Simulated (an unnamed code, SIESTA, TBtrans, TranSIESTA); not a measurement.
## 2 layers of Ta in Al(111), on the host's in-plane sites: electron transport

A study of how the conductance of 2 layers of Ta in Al(111), on the host's in-plane sites changes with the level of theory. The current runs along the third cell vector; the first and last atoms are layers of the leads.

Method: PBE, numerical atomic orbitals (DZP), PseudoDojo norm-conserving files converted to PSML; other levels are named step by step, in the first sound run; inputs show where later runs differ, in SIESTA 5.4.2, TranSIESTA 5.4.2, TBtrans 5.4.2 and the unnamed code.

## 1. Starting point

The cell holds 15 atoms: 13 Al and 2 Ta. Cell: a = 2.857 Å, b = 2.857 Å, c = 35.500 Å, α = 90.0°, β = 90.0°, γ = 60.0°. Regions: left electrode layer, 3 atoms (3 Al); scattering region, 9 atoms (7 Al and 2 Ta); right electrode layer, 3 atoms (3 Al). The structure's axis is c.

Coordinates:

```xyz
15
Lattice="2.8567 0.0000 0.0000 1.4284 2.4740 0.0000 0.0000 0.0000 35.5003" Properties=species:S:1:pos:R:3 pbc="T T T"
Al    0.0000    0.0000    1.1662
Al    1.4284    0.8247    3.4987
Al    2.8567    1.6493    5.8312
Al    0.0000    0.0000    8.1637
Al    1.4284    0.8247   10.4962
Al    2.8567    1.6493   12.8287
Ta    0.0000    0.0000   15.2894
Ta    1.4284    0.8247   17.8784
Al    2.8567    1.6493   20.3391
Al    0.0000    0.0000   22.6716
Al    1.4284    0.8247   25.0041
Al    2.8567    1.6493   27.3366
Al    0.0000    0.0000   29.6691
Al    1.4284    0.8247   32.0016
Al    2.8567    1.6493   34.3341
```

## 2. The electrode

First the electrode alone: a periodic run of one principal layer, saved for the self-energies. Its Fermi level is the reference for all that follows.

The input, ELEC.fdf:

```
SystemLabel ELEC
NumberOfAtoms 3
NumberOfSpecies 2
%block ChemicalSpeciesLabel
  1 13 Al
  2 73 Ta
%endblock ChemicalSpeciesLabel
LatticeConstant 1.0 Ang
%block LatticeVectors
  2.856711 0.000000 0.000000
  1.428356 2.473985 0.000000
  0.000000 0.000000 6.997485
%endblock LatticeVectors
AtomicCoordinatesFormat Ang
%block AtomicCoordinatesAndAtomicSpecies
  0.000000 0.000000 1.166248 1
  1.428356 0.824662 3.498743 1
  2.856711 1.649323 5.831238 1
%endblock AtomicCoordinatesAndAtomicSpecies
XC.Functional GGA
XC.Authors PBE
PAO.BasisSize DZP
PAO.EnergyShift 0.01 Ry
PAO.SplitNorm 0.15
Mesh.Cutoff 300 Ry
ElectronicTemperature 300 K
Spin non-polarized
MaxSCFIterations 200
SCF.MustConverge true
SCF.DM.Tolerance 0.0001
SCF.H.Tolerance 0.001 eV
SCF.Mixer.Method Pulay
SCF.Mixer.Weight 0.05
SCF.Mixer.History 10
WriteMullikenPop 1
%block kgrid.MonkhorstPack
  10 0 0 0.0
  0 10 0 0.0
  0 0 14 0.0
%endblock kgrid.MonkhorstPack
Diag.ParallelOverK true
TS.HS.Save true
TS.DE.Save true
```

Started as:

```bash
$ OMP_NUM_THREADS=1 mpirun -n 4 siesta ELEC.fdf > dzp.lead.out
```

The program printed:

```text
[set-up: chosen lines alone; mixer, timer, moment and ruler lines and repeats of a warning are left out throughout]
                           *  WELCOME TO SIESTA  *
reinit: Reading from file ELEC.fdf
reinit: System Label: ELEC
Semicore shell(s) with  8 electrons included in the valence for Ta
%block PAO.Basis                 # Define Basis set
# WARNING: This information might be incomplete!
Al                    2                    # Species label, number of l-shells
 n=3   0   2                         # n, l, Nzeta
   6.130      4.449
   1.000      1.000
 n=3   1   2 P   1                   # n, l, Nzeta, Polarization, NzetaPol
   7.969      5.883
   1.000      1.000
Ta                    5                    # Species label, number of l-shells
 n=5   0   1                         # n, l, Nzeta
   2.856
   1.000
 n=6   0   2                         # n, l, Nzeta
   6.776      5.012
   1.000      1.000
 n=5   1   1                         # n, l, Nzeta
   3.407
   1.000
 n=6   1   1                         # n, l, Nzeta
   6.776
   1.000
 n=5   2   2                         # n, l, Nzeta
   6.057      4.231
   1.000      1.000
%endblock PAO.Basis
siesta: System type = bulk
initatomlists: Number of atoms, orbitals, and projectors:      3    39    54
redata: Spin configuration                          = none
redata: Mesh Cutoff                                 =   300.0000 Ry
redata: Max. number of SCF Iter                     =      200
Total number of electrons:     9.000000
siesta: k-grid: Number of k-points = 760
Attempting to read DM from file... Failed...
InitMesh: MESH = 30 x 30 x 80 = 72000
InitMesh: Mesh cutoff (required, used) =   300.000   361.242 Ry
[...]
iscf     Eharris(eV)        E_KS(eV)     FreeEng(eV)     dDmax    Ef(eV) dHmax(eV)
   scf:    1     -180.319124     -188.918790     -188.922199  1.649221 -4.521791  0.068794
   scf:    2     -188.919478     -188.919135     -188.922557  0.001821 -4.523583  0.065164
   scf:    3     -188.924867     -188.922080     -188.925721  0.031044 -4.556477  0.000705
   scf:    4     -188.922084     -188.922082     -188.925721  0.000237 -4.556324  0.000385
   scf:    5     -188.922082     -188.922082     -188.925721  0.000096 -4.556555  0.000046
SCF Convergence by DM+H criterion
max |DM_out - DM_in|         :     0.0000958990
max |H_out - H_in|      (eV) :     0.0000458964
SCF cycle converged after 5 iterations
[...]
siesta: E_KS(eV) =             -188.9221
[...]
Max    0.000048    constrained
[...]
siesta: Final energy (eV):
siesta:  Band Struct. =     -82.033378
siesta:       Kinetic =      69.323044
siesta:       Hartree =       0.282151
siesta:         Edftu =       0.000000
siesta:       Eso     =       0.000000
siesta:    Ext. field =       0.000000
siesta:         Exch. =     -75.419854
siesta:         Corr. =     -12.986038
siesta:     Bulk bias =       0.000000
siesta:   Exch.-corr. =     -88.405892
siesta:  Ion-electron =     -63.379300
siesta:       Ion-ion =    -106.742085
siesta:       Ekinion =       0.000000
siesta: D3 dispersion =       0.000000
siesta:         Total =    -188.922082
siesta:         Fermi =      -4.556555
[...]
WARNING: BASIS_ENTHALPY and BASIS_HARRIS_ENTHALPY files are deprecated. They will be removed in future releases.
[...]
Mulliken Atomic Populations:
Atom #   charge [q] valence [e]  Species
     1     0.000002    2.999998  Al
     2    -0.000005    3.000005  Al
     3     0.000002    2.999998  Al
--------------------
 Total     0.000000
[...]
Job completed
Job completed
```

It took 10 s on 4 MPI ranks of Arm Neoverse V2, shared host; peak memory 0.76 GiB.

Numbers from this step:

```
free energy                                    : -188.9257 eV
Fermi energy                                   : -4.557 eV
orbitals                                       : 39
largest coupling past the next principal layer : 1.08e-7 eV
```

SIESTA lists orbital radii in bohr. The longest on the lead's atoms, 7.97 bohr, is 4.22 Å, so two such orbitals overlap up to 8.43 Å; the nearest atoms of layers two apart are 9.47 Å apart. The projectors of the pseudopotentials let the Hamiltonian reach a little farther than the overlap.

A principal layer may touch only the next one. The stored Hamiltonian's elements past the next layer are 1.1e-7 eV at most, small enough to leave out.

## 3. Self-consistent junction, 0 V, case PBE, DZP

This step: PBE, numerical atomic orbitals (DZP), PseudoDojo norm-conserving files converted to PSML; open system by non-equilibrium Green functions (TranSIESTA 5.4.2).

The scattering region is made self-consistent with the leads attached; the density comes from a contour in the complex plane, and the charge is free to flow in or out.

The input, DEV.fdf:

```
SystemLabel DEV
NumberOfAtoms 15
NumberOfSpecies 2
%block ChemicalSpeciesLabel
  1 13 Al
  2 73 Ta
%endblock ChemicalSpeciesLabel
LatticeConstant 1.0 Ang
%block LatticeVectors
  2.856711 0.000000 0.000000
  1.428356 2.473985 0.000000
  0.000000 0.000000 35.500303
%endblock LatticeVectors
AtomicCoordinatesFormat Ang
%block AtomicCoordinatesAndAtomicSpecies
  0.000000 0.000000 1.166248 1
  1.428356 0.824662 3.498743 1
  2.856711 1.649323 5.831238 1
  0.000000 0.000000 8.163733 1
  1.428356 0.824662 10.496228 1
  2.856711 1.649323 12.828723 1
  0.000000 0.000000 15.289437 2
  1.428356 0.824662 17.878371 2
  2.856711 1.649323 20.339085 1
  0.000000 0.000000 22.671580 1
  1.428356 0.824662 25.004075 1
  2.856711 1.649323 27.336570 1
  0.000000 0.000000 29.669065 1
  1.428356 0.824662 32.001560 1
  2.856711 1.649323 34.334056 1
%endblock AtomicCoordinatesAndAtomicSpecies
XC.Functional GGA
XC.Authors PBE
PAO.BasisSize DZP
PAO.EnergyShift 0.01 Ry
PAO.SplitNorm 0.15
Mesh.Cutoff 300 Ry
ElectronicTemperature 300 K
Spin non-polarized
MaxSCFIterations 200
SCF.MustConverge true
SCF.DM.Tolerance 0.002
SCF.H.Tolerance 0.03 eV
TS.SCF.DM.Tolerance 0.0001
TS.SCF.H.Tolerance 2.205e-04 Ry
SCF.Mixer.Method Pulay
SCF.Mixer.Weight 0.05
SCF.Mixer.History 10
WriteMullikenPop 1
%block kgrid.MonkhorstPack
  10 0 0 0.0
  0 10 0 0.0
  0 0 2 0.0
%endblock kgrid.MonkhorstPack
%block TS.Elecs
  Left
  Right
%endblock TS.Elecs
%block TS.Elec.Left
  HS ELEC.TSHS
  DM-init bulk
  chemical-potential Left
  semi-inf-direction -A3
  electrode-position 1
  bulk true
  Eta 0.0001 eV
  Out-of-core true
  tbt.Out-of-core false
%endblock TS.Elec.Left
%block TS.Elec.Right
  HS ELEC.TSHS
  DM-init bulk
  chemical-potential Right
  semi-inf-direction +A3
  electrode-position end -1
  bulk true
  Eta 0.0001 eV
  Out-of-core true
  tbt.Out-of-core false
%endblock TS.Elec.Right
%block TS.ChemPots
  Left
  Right
%endblock TS.ChemPots
%block TS.ChemPot.Left
  mu V/2
  contour.eq
    begin
      C-Left
      T-Left
    end
%endblock TS.ChemPot.Left
%block TS.Contour.C-Left
  part circle
  from -90.0 eV + V/2 to -10 kT + V/2
  points 40
  method g-legendre
%endblock TS.Contour.C-Left
%block TS.Contour.T-Left
  part tail
  from prev to inf
  points 10
  method g-fermi
%endblock TS.Contour.T-Left
%block TS.ChemPot.Right
  mu -V/2
  contour.eq
    begin
      C-Right
      T-Right
    end
%endblock TS.ChemPot.Right
%block TS.Contour.C-Right
  part circle
  from -90.0 eV - V/2 to -10 kT - V/2
  points 40
  method g-legendre
%endblock TS.Contour.C-Right
%block TS.Contour.T-Right
  part tail
  from prev to inf
  points 10
  method g-fermi
%endblock TS.Contour.T-Right
TS.Elecs.Neglect.Principal true
TS.Contours.Eq.Pole 2.5 eV
%block TS.Contours.nEq
  neq
%endblock TS.Contours.nEq
%block TS.Contour.nEq.neq
  part line
  from -|V|/2 - 5 kT to |V|/2 + 5 kT
  delta 0.02 eV
  method mid-rule
%endblock TS.Contour.nEq.neq
Diag.ParallelOverK true
SaveElectrostaticPotential true
DM.UseSaveDM true
SolutionMethod transiesta
TS.Voltage 0 eV
TS.SCF.dQ.Converge false
TS.Contours.nEq.Eta 0.005 eV
```

Started as:

```bash
$ OMP_NUM_THREADS=1 mpirun -n 4 siesta DEV.fdf > dzp.scf0.out
```

The program printed:

```text
[set-up: chosen lines alone; mixer, timer, moment and ruler lines and repeats of a warning are left out throughout]
                           *  WELCOME TO SIESTA  *
reinit: Reading from file DEV.fdf
reinit: System Label: DEV
Semicore shell(s) with  8 electrons included in the valence for Ta
# WARNING: This information might be incomplete!
siesta: System type = bulk
initatomlists: Number of atoms, orbitals, and projectors:     15   207   298
redata: Spin configuration                          = none
redata: Mesh Cutoff                                 =   300.0000 Ry
redata: Max. number of SCF Iter                     =      200
Total number of electrons:    65.000000
siesta: k-grid: Number of k-points = 116
Electrode: Left has very few k-points in the semi-infinite direction, at least 20 is recommended.
ts: Voltage                                         =    0.0000 Volts
ts: Electronic temperature                          =  300.000000 K
ts: Solution method                                 =    BTD
ts:           >> Electrodes <<
ts: >> Left
ts:   Semi-infinite direction for electrode         = negative wrt. E3
ts:   Chemical shift                                =    0.000000 eV
ts:   Electronic temperature                        =  300.000000 K
ts:   Bulk H, S in electrode region                 =    T
ts: >> Right
ts:   Semi-infinite direction for electrode         = positive wrt. E3
ts:   Chemical shift                                =    0.000000 eV
ts:   Electronic temperature                        =  300.000000 K
ts:   Bulk H, S in electrode region                 =    T
ts:            >> Residual contour <<
ts:    Number of poles                              =   16
ts:          >> Equilibrium contour <<
 Left principal cell is extending out with 384 elements:
    Atom 3 connects with atom 1
    Orbital 37 connects with orbital 11
    Hamiltonian value: |H(37,6368)|@R=2 =  0.108E-06 eV
    Overlap          :  S(37,6368)|@R=2 =   0.00
 Right principal cell is extending out with 384 elements:
    Atom 1 connects with atom 3
    Orbital 11 connects with orbital 37
    Hamiltonian value: |H(11,9826)|@R=-2 =  0.108E-06 eV
    Overlap          :  S(11,9826)|@R=-2 =   0.00
Attempting to read DM, EDM from TSDE file... Failed...
Attempting to read DM from file... Failed...
transiesta: Initialization run using siesta
InitMesh: MESH = 30 x 30 x 384 = 345600
InitMesh: Mesh cutoff (required, used) =   300.000   323.370 Ry
[...]
iscf     Eharris(eV)        E_KS(eV)     FreeEng(eV)     dDmax    Ef(eV) dHmax(eV)
   scf:    1    -2995.825509    -3918.912218    -3918.928242  1.610638 -4.056420377.616799
   scf:    2    55529.710476    13861.804901    13861.793983  3.163424-13.234805**********
   scf:    3    -8343.873069    -3998.949568    -3998.958787  2.556864 -5.154841334.043435
   scf:    4    -4474.620801    -4334.123625    -4334.139723  0.315663 -4.702913 88.006603
   scf:    5    -4316.822768    -4352.930069    -4352.953600  0.185942 -4.493603 49.956626
   scf:    6    -4145.815045    -4300.898450    -4300.913961  0.149987 -4.971822142.174632
   scf:    7    -4236.687293    -4270.374130    -4270.390398  0.028599 -5.082390175.456893
   scf:    8    -4316.288803    -4294.252826    -4294.268484  0.028451 -5.003959150.265056
   scf:    9    -4355.386485    -4359.730075    -4359.753392  0.172258 -4.612914  8.465222
   scf:   10    -4356.443072    -4358.964322    -4358.987019  0.087582 -4.866667  6.478022
   scf:   11    -4359.503897    -4359.522139    -4359.544525  0.010936 -4.889785  9.909165
   scf:   12    -4359.120016    -4359.780695    -4359.804097  0.019591 -4.737846 10.459914
[... 121 further cycles ...]
ts-scf:  107    -4552.536306    -4552.533459    -4552.533459  0.000160 -4.833886  0.009084
ts-q:         D        E1        C1        E2        C2         dQ
ts-q:    46.044     8.033     0.959     8.033     0.965  0.429E-03
ts-scf:  108    -4552.523562    -4552.528596    -4552.528596  0.000416 -4.833886  0.010562
ts-q:    46.044     8.033     0.959     8.033     0.965  0.664E-03
ts-scf:  109    -4552.528641    -4552.528571    -4552.528571  0.000699 -4.833886  0.026088
ts-q:    46.044     8.033     0.959     8.033     0.965  0.453E-03
ts-scf:  110    -4552.522345    -4552.525505    -4552.525505  0.000628 -4.833886  0.009797
ts-q:    46.044     8.033     0.958     8.033     0.965  0.927E-03
ts-scf:  111    -4552.532361    -4552.528832    -4552.528832  0.000527 -4.833886  0.013192
ts-q:    46.044     8.033     0.958     8.033     0.965  0.893E-03
ts-scf:  112    -4552.528799    -4552.528823    -4552.528823  0.000407 -4.833886  0.008078
ts-q:    46.044     8.033     0.958     8.033     0.965  0.886E-03
ts-scf:  113    -4552.529976    -4552.529401    -4552.529401  0.000256 -4.833886  0.004200
ts-q:    46.044     8.033     0.958     8.033     0.965  0.881E-03
ts-scf:  114    -4552.529932    -4552.529668    -4552.529668  0.000341 -4.833886  0.003014
ts-q:    46.044     8.033     0.958     8.033     0.965  0.808E-03
ts-scf:  115    -4552.526913    -4552.528306    -4552.528306  0.000243 -4.833886  0.002350
ts-q:    46.045     8.033     0.958     8.033     0.965  0.932E-03
ts-scf:  116    -4552.529897    -4552.529075    -4552.529075  0.000174 -4.833886  0.001282
ts-q:    46.044     8.033     0.958     8.033     0.965  0.858E-03
ts-scf:  117    -4552.526793    -4552.527950    -4552.527950  0.000208 -4.833886  0.003717
ts-q:    46.045     8.033     0.958     8.033     0.965  0.887E-03
ts-scf:  118    -4552.528405    -4552.528171    -4552.528171  0.000042 -4.833886  0.000560
SCF Convergence by DM+H criterion
max |DM_out - DM_in|         :     0.0000419540
max |H_out - H_in|      (eV) :     0.0005601839
     Q(TS) - Q(dev)          :     0.0008874138
SCF cycle converged after 118 iterations
[...]
siesta: E_KS(eV) =            -4360.1125
[...]
Max    0.631846    constrained
[...]
Max    0.631846    constrained
[...]
transiesta: Charge distribution, target =     65.00000
Total charge                  [Q]  :     65.00089
Device                        [D]  :     46.04451
Left                          [E1] :     8.03298
Left                 / device [C1] :     0.95813
Right                         [E2] :     8.03298
Right                / device [C2] :     0.96527
Other                         [O]  :      0.96702
Excess charge                [dQ]  :  8.87414E-04
[...]
siesta: Final energy (eV):
siesta:  Band Struct. =   -1192.938438
siesta:       Kinetic =    1231.537338
siesta:       Hartree =   11012.788720
siesta:         Edftu =       0.000000
siesta:       Eso     =       0.000000
siesta:    Ext. field =       0.000000
siesta:         Exch. =   -1076.068156
siesta:         Corr. =    -111.861255
siesta:     Bulk bias =       0.000000
siesta:   Exch.-corr. =   -1187.929411
siesta:  Ion-electron =  -23512.343061
siesta:       Ion-ion =    8095.833956
siesta:       Ekinion =       0.000000
siesta: D3 dispersion =       0.000000
siesta:         Total =   -4360.112458
ts:         E-dN  =       0.000000
ts:     Band Stru =   -1034.242002
ts:       Kinetic =    1098.662871
ts:      Ion-elec =  -23571.884307
ts:         Total =   -4552.528171
siesta:         Fermi =      -4.833886
siesta: Atomic forces (eV/Ang):
siesta:      1   -0.000000    0.000000    0.000253
siesta:      2   -0.000000   -0.000001   -0.015437
siesta:      3   -0.000000   -0.000001   -0.237159
siesta:      4    0.000001    0.000001    0.057484
siesta:      5   -0.000001    0.000000    0.064773
siesta:      6    0.000001    0.000000    0.631531
siesta:      7    0.000014    0.000006   -0.295955
siesta:      8   -0.000007   -0.000004    0.294801
siesta:      9   -0.000006   -0.000002   -0.631846
siesta:     10   -0.000000    0.000000   -0.064807
siesta:     11   -0.000001   -0.000001   -0.052121
siesta:     12    0.000001    0.000002    0.036501
siesta:     13   -0.000000   -0.000002    0.206508
siesta:     14   -0.000000   -0.000000    0.002473
siesta:     15    0.000001    0.000001    0.002011
siesta: ----------------------------------------
siesta:    Tot    0.000000    0.000000   -0.000989
[...]
WARNING: BASIS_ENTHALPY and BASIS_HARRIS_ENTHALPY files are deprecated. They will be removed in future releases.
[...]
Mulliken Atomic Populations:
Atom #   charge [q] valence [e]  Species
     1     0.000001    2.999999  Al
     2     0.000141    2.999859  Al
     3     0.004304    2.995696  Al
     4     0.008430    2.991570  Al
     5     0.035566    2.964434  Al
     6    -0.287585    3.287585  Al
     7     0.238706   12.761294  Ta
     8     0.238686   12.761314  Ta
     9    -0.287474    3.287474  Al
    10     0.035373    2.964627  Al
    11     0.010657    2.989343  Al
    12     0.001431    2.998569  Al
    13     0.000746    2.999254  Al
    14     0.000128    2.999872  Al
    15     0.000003    2.999997  Al
--------------------
 Total    -0.000887
[...]
Job completed
Job completed
```

Elapsed: 10 min, on 4 MPI ranks; peak memory 1.2 GiB.

Numbers from this step:

```
orbitals                         : 207
excess charge of the open region : 8.87e-4 e
```

The open region is not held to a fixed charge; it ends 8.9e-4 electron over neutrality, which is small.

[end of part 1 of 4]

[Logs are printed without paths, hosts, clocks, repeated set-up lines and the standing remarks that a program may print on its own settings, such as how far it seeks lower states.]

[Hosts, paths, dates, database ids (printed as entryN), source tags and the programs' standing remarks are cut or masked in the printed files.]

[The hand estimate by Mott's formula is printed only where it lies within 25 % of the full integral.]
